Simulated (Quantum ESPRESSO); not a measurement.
# Calculated records

```xyz
16
Lattice="0.000 5.462 5.462 5.462 0.000 5.462 5.462 5.462 0.000" Properties=species:S:1:pos:R:3 pbc="T T T" subject="Al7GaP8 (Ga on 12 % of the Al sites, one arrangement): spectral function in the small cell's zone" method="DFT, LDA, plane waves, ultrasoft GBRV pseudopotentials, scalar-relativistic" program="Quantum ESPRESSO 7.5" settings_of_one_run="cutoff 544.2 eV, 4×4×4 k-mesh, fd occupations, smearing width 0.02 eV, gbrv-lda-1.5, 58 bands, photon energies (21.2, 40.8, 1486.7, 2984.3, 5414.7) eV, gaussian fwhm 0.45 eV, lorentzian fwhm at zero 0.1 eV, lorentzian slope 0.08 eV per eV, sample temperature 77 K, light unpolarised, analyser angle 60 deg from the beam (unpolarised) or the polarisation (linear), emission gaussian fwhm 0.2 eV, DOS method Gaussian" cost="4 runs, 3.4 min in all on 8 MPI ranks of Arm Neoverse V1, shared host (the runs of this entry)" notes="The structure was built from a prototype and need not be the compound’s stable phase. At 1486.7 eV the valence spectrum has its highest listed peaks within 13 eV at 1.7 eV (P 3p), 2.6 eV (P 3p), 5.0 eV (mixed, Al 3s leading) and 9.7 eV (P 3s), and the deeper Ga 3d line at 14.2 eV is higher still (without the spin–orbit splitting that a measurement shows). Semilocal Kohn–Sham gaps are too small." least_gap_of_the_main_run_on_its_meshes_and_path="1.46 eV" valence_top_among_the_solved_points="0.00 eV, weight 0.99 at (0.00, 0.00, 0.00) of the small cell's zone" conduction_bottom_among_the_solved_points="1.46 eV, weight 0.33 at (0.50, 0.00, 0.50) of the small cell's zone" weight_of_the_stored_levels_near_the_edges_6_ev_each_way_at_most_held_by_levels_of_under_half_a_state="14 %, in 3.8 levels a point"
Al    0.000    0.000    0.000
Al    2.731    2.731    0.000
Al    2.731    0.000    2.731
Ga    5.461    2.731    2.731
Al    0.000    2.731    2.731
Al    2.731    5.461    2.731
Al    2.731    2.731    5.461
Al    5.461    5.461    5.461
P     1.365    1.365    1.365
P     4.096    4.096    1.365
P     4.096    1.365    4.096
P     6.827    4.096    4.096
P     1.365    4.096    4.096
P     4.096    6.827    4.096
P     4.096    4.096    6.827
P     6.827    6.827    6.827
```

[Logs are printed without paths, hosts, clocks, repeated set-up lines and the standing remarks that a program may print on its own settings, such as how far it seeks lower states.]

[Hosts, paths, dates, database ids (printed as entryN), source tags and the programs' standing remarks are cut or masked in the printed files.]

[Maps of the electrostatic potential energy from the unnamed code leave out the sawtooth potential of an applied field or a dipole correction, so their vacuum need not be flat; work functions include it.]
